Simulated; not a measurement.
Planning a run of the program on GeS (puckered monolayer (GeS type)). The input:

```yaml
crystal:
  lattice:
    - [3.9697421728, 0.0, 0.0]
    - [0.0, 3.7053960299, 0.0]
    - [0.0, 0.0, 28.0]
  atoms:
    - { symbol: Ge, position: [0.0914255249, 0.0, 0.5428873897] }
    - { symbol: S, position: [0.5085744751, 0.5, 0.5407494263] }
    - { symbol: Ge, position: [0.5914255249, 0.5, 0.4571126103] }
    - { symbol: S, position: [0.0085744751, 0.0, 0.4592505737] }
  periodic: [true, true, false]
kpoints:
  mp_grid: { grid: [6, 6, 1] }
hamiltonian:
  xc: lda
scf:
  occupations: { method: fixed }
gw:
  n_empty_bands: 501
  ecut_chi: 66.0
  qp_bands: [v2, c2]
  qp_kpoints: band_edges
  screening: { model: contour_deformation }
```

```sh
dft run input.yaml --threads 3 --pin off --max-ram 92160MiB --backend cuda --events-out ev --progress --plain --runs-dir out --devices 1 --max-vram 13GiB  # rebuilt from the run's record
```

How long will it take on 1 × NVIDIA H100 80GB HBM3 (shared by 6 runs) with 3 threads of AMD EPYC 7R13 (Zen 3), shared host, and how much memory?

It took 83 s; on shared hardware allow 41 s to 2.8 min. Peak host memory was 3.0 GiB. The sizes that set the cost: 8021 plane waves a state, 16 irreducible k points, 521 bands summed, 533 plane waves in the screening and 8 SCF cycles.

The screening grows as filled bands × empty bands × pairs of k points, times the square of the screening basis for the matrix.

[Paths, hosts, dates, memory and timing lines, banners, echoed tables and standing remarks are left out of the program output.]

[Logs are printed without paths, hosts, clocks, repeated set-up lines and the standing remarks that a program may print on its own settings, such as how far it seeks lower states.]

[Runs of the session that timed out or met a known fault of the program may be left out.]

[Cells called generated may have been cut or substituted from an entry of the Crystallography Open Database or the Materials Project.]

[Hosts, paths, dates, database ids (printed as entryN), source tags and the programs' standing remarks are cut or masked in the printed files.]
